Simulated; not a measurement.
# C_i (4-fold void) (−2) in a 54-atom cell of SiC (F-43m), part 2 of 2

Wanted: the geometry of C_i (4-fold void) at charge −2 in SiC (F-43m), and the states that it brings. We take a cell of 54 host atoms with 1 C put in.

Plane-wave PAW DFT, r2SCAN; relaxation and single points of a defect supercell at fixed charge in a uniform background.

So far. Step 2 (Relaxation, r2SCAN): Among the atoms that came to bonding distance: C2–C55 1.39 Å (from 2.18).

## Step 3: Single point on the relaxed structure

Level of this step: plane-wave PAW DFT, r2SCAN; single point of a charged defect supercell on the structure relaxed with r2SCAN; PAW set soft_1.

This run also reports how far each state near the gap is spread.

Contents of qm2.point/input.yaml:

```yaml
crystal:
  checkpoint: "../qm2.relax.run"
  host: checkpoint
total_charge: -2
basis:
  ecutwfc: 500
  xc_grid: 2
hamiltonian:
  xc: r2scan
  pseudopotentials: { kind: paw, paw: { folder: soft_1 } }
kpoints:
  mp_grid: { grid: [2, 2, 2], shift: [0.5, 0.5, 0.5] }
scf:
  occupations: { method: fixed }
  max_iter: 100
output:
  forces: true
  eigenvalues: true
  charged_corrections:
    epsilon: 7.06
    static_epsilon: 10.43
    defect_position: [0.25, 0.916667, 0.25]
  eigenstates: { localisation: true }
  populations: true
checkpoint:
  read: "../qm2.relax.run"
  write: "../qm2.point.run"
  compress: false
  write_wavefunctions: false
  write_every: 100000
```

The run is started by

```
$ dft run input.yaml --threads 4 --pin off --max-ram 7536MiB --backend cpu --events-out ev --progress --plain --runs-dir out
```

Numbers of over 12 decimals in the logs are rounded to 6 here.

Log:

```text
[...]
crystal.checkpoint: the structure is that of <dir>, a `relax` run, at its step 22: its result, under r2scan at a charge of -2 e; 55 atoms read, 0 with a starting moment; crystal.structure_sha256 for this input is
[...]
Crystal: 55 atoms, lattice volume = 558.142 Å³
Basis set: ecut = 500 eV, 14163 PW (Γ), exchange–correlation on 144×144×144 points (8 copies of the dense FFT grid, shifted against one another)
Bands: 166, of which v1, the nominal top of the filled ones, is band 111 counted from 1 (110 counted from 0)
Symmetry: 1 space group operations
[...]
k-points: 4 of 8 (time reversal used)
[...]
Stability of the state it starts from, as read at its close in the unpolarized treatment: not read negative (Ritz values of 1 − χ₀K, real part plus size of imaginary part, from 0.98 to 1.7, by its mixing steps under no symmetry)
[...]
SCF iter   1: F=—  HF=-24287.011117 eV  |F-HF|=—  |Δ(HF+E_count)|=         —  Δρ=3.64e-7  dr2=5.61e-10  dr2_τ=1.91e-11  ethr=1.00e-12  ⟨swp⟩=3.0  Hψ=1550  notcnv=0
[...]
SCF iter   2: F=-24287.011117 eV  HF=-24287.011117 eV  |F-HF|=1.75e-10  |Δ(HF+E_count)|=  2.91e-10  Δρ=2.28e-7  dr2=2.21e-10  dr2_τ=4.09e-12  ethr=1.00e-12  ⟨swp⟩=2.0  Hψ=1124  notcnv=0
SCF 1 converged in 2 iterations: F = -24287.011117 eV  dr2 = 2.21e-10
[...]
SCF converged after 2 iterations
Free energy (F): -24287.011117 eV
[...]
Internal energy: -24287.011117 eV  (E = F + TS)
E sigma→0 (E₀):  -24287.011117 eV
Fermi energy:    11.921791 eV
[...]
--- Forces (eV/Å), atoms counted from 1 ---
  atom   1  Si     0.00378973    -0.00739084    -0.00348062
  atom   2  C     -0.01363060     0.01214878    -0.00755201
  atom   3  Si     0.00350843    -0.00163093    -0.00621792
  atom   4  C     -0.00628468     0.00217493    -0.00222224
  [... 11 atoms left out ...]
  atom  16  C     -0.00273450    -0.00502249     0.01142900
  [... 2 atoms left out ...]
  atom  19  Si    -0.00216180    -0.00990098    -0.00197195
  atom  20  C      0.00260667     0.00632315     0.00211143
  atom  21  Si     0.00071273     0.00230755     0.00033845
  [... 10 atoms left out ...]
  atom  32  C     -0.00020698     0.00015846    -0.00592216
  atom  33  Si    -0.00035101     0.00438768    -0.00239859
  atom  34  C      0.00438365    -0.00301394     0.00196944
  [... 20 atoms left out ...]
  atom  55  C     -0.00224027     0.01154923     0.00162604
  max |Σ_I F_I| component: 2.23e-3 eV/Å
--- Charged-cell corrections in eV (Makov–Payne, q = -2.000 e, ε = 7.060 of the electrons, 10.430 with the ions) ---
[...]
E_corr1          = +1.430985  (monopole, q²α_M/2εL)
  F Makov-Payne    = n/a  (the rows are of the electrons' constant alone; dft place-levels tells what screens the charge)
[...]
--- Band table (eV) ---
[...]
[... further k-points left out ...]
--- Löwdin populations: 55 sites ---
  site symbol       q [e]
     0     Si      2.9404
     1      C      4.7646
     2     Si      2.8806
     3      C      4.9960
  [... 11 atoms left out ...]
    15      C      4.9906
  [... 2 atoms left out ...]
    18     Si      2.9688
    19      C      4.9940
    20     Si      2.9622
  [... 10 atoms left out ...]
    31      C      4.9892
    32     Si      2.9647
    33      C      4.9884
  [... 20 atoms left out ...]
    54      C      4.5996
  spilling = 0.011540 (of n_electrons = 222.000000)
```

It took 24 s on 4 threads of Arm Neoverse V1, shared host; peak memory 2.4 GiB.

States next to the filling edge at the first k-point, on the run's own zero (eigenstates.tsv). The participation number counts the atoms that a state is spread over, of 55; bands count from 0.

```tsv
spin	band	energy (eV)	occupation	participation	largest share on	share
both	105	8.783	2.00	41.4	C32	0.04
both	106	9.030	2.00	19.0	C20	0.12
both	107	9.277	2.00	41.2	C22	0.04
both	108	9.357	2.00	40.3	C40	0.05
both	109	10.548	2.00	9.0	C2	0.21
both	110	11.730	2.00	5.9	C55	0.39
both	111	12.190	0.00	49.4	Si19	0.04
both	112	12.348	0.00	48.6	Si7	0.03
both	113	12.540	0.00	47.9	C55	0.04
both	114	12.974	0.00	51.4	Si19	0.03
both	115	13.151	0.00	45.8	Si1	0.04
```

Under r2SCAN at the first k-point of a 2×2×2 shifted mesh, the highest filled state is spread over 6 of 55 atoms, and the lowest empty one, 0.46 eV above it, is spread over 49 of 55 atoms.

Löwdin populations of the atoms near the centre, and their excess over far atoms of the same element, which can also hold differences between inequivalent host sites (the log counts sites from 0):

```tsv
atom	distance from the centre (Å)	electrons	excess
C55	1.32	4.600	-0.397
Si3	1.88	2.881	-0.099
Si33	1.88	2.965	-0.015
Si21	1.88	2.962	-0.017
Si19	2.03	2.969	-0.010
C34	2.19	4.988	-0.008
C16	2.21	4.991	-0.006
C4	2.24	4.996	0.000
```

## Step 4: Results

| Property | Result |
| --- | --- |
| charge | −2 |
| total moment | none, the run has no spin polarisation |
| energy over the lowest state of this charge, uncorrected | 0.06 eV |
| energy gained in the first finished relaxation of this state as set up | 5.27 eV, from the start as set up |
| largest displacement from the places given at the start | 1.33 Å |
| neighbours of C55 | C 1.39, Si 1.68, Si 1.83, C 2.50, Si 2.51, C 2.58 Å |
| highest filled state at the first k-point | spread over 6 of 55 atoms |
| lowest empty state at the first k-point | 0.46 eV above it, spread over 49 of 55 atoms |

At charge −2 the cell relaxes by 5.27 eV from its start (a figure that depends in part on that start) in its first finished relaxation; after the last one (r2SCAN) atoms stand up to 1.33 Å from the places given at the start; at the first k-point the highest filled state is spread over 6 of 55 atoms and the lowest empty one lies 0.46 eV above it. Another run of this charge, with another spin or start, lies 0.06 eV lower under r2SCAN at a 2×2×2 shifted mesh, a margin that sampling or further relaxation can turn. The energy fell by 5.275 eV from the randomly displaced start; against the sites as typed, C55 ends farthest off, by 1.33 Å, once the mean shift is taken out. C55 ends 1.32 Å from where it was put, so the defect's name tells the start alone. Keep in mind: r2SCAN makes the gap too small and tends to spread out bound carriers.

[Logs are printed without paths, hosts, clocks, repeated set-up lines and the standing remarks that a program may print on its own settings, such as how far it seeks lower states.]

[Hosts, paths, dates, database ids (printed as entryN), source tags and the programs' standing remarks are cut or masked in the printed files.]

[A defect's name tells the site on which it was built; relaxed atoms can leave that site.]

[For some hosts the program warned that the k-mesh of the response run may be too coarse for force constants and the static dielectric constant; such warnings are not shown here.]
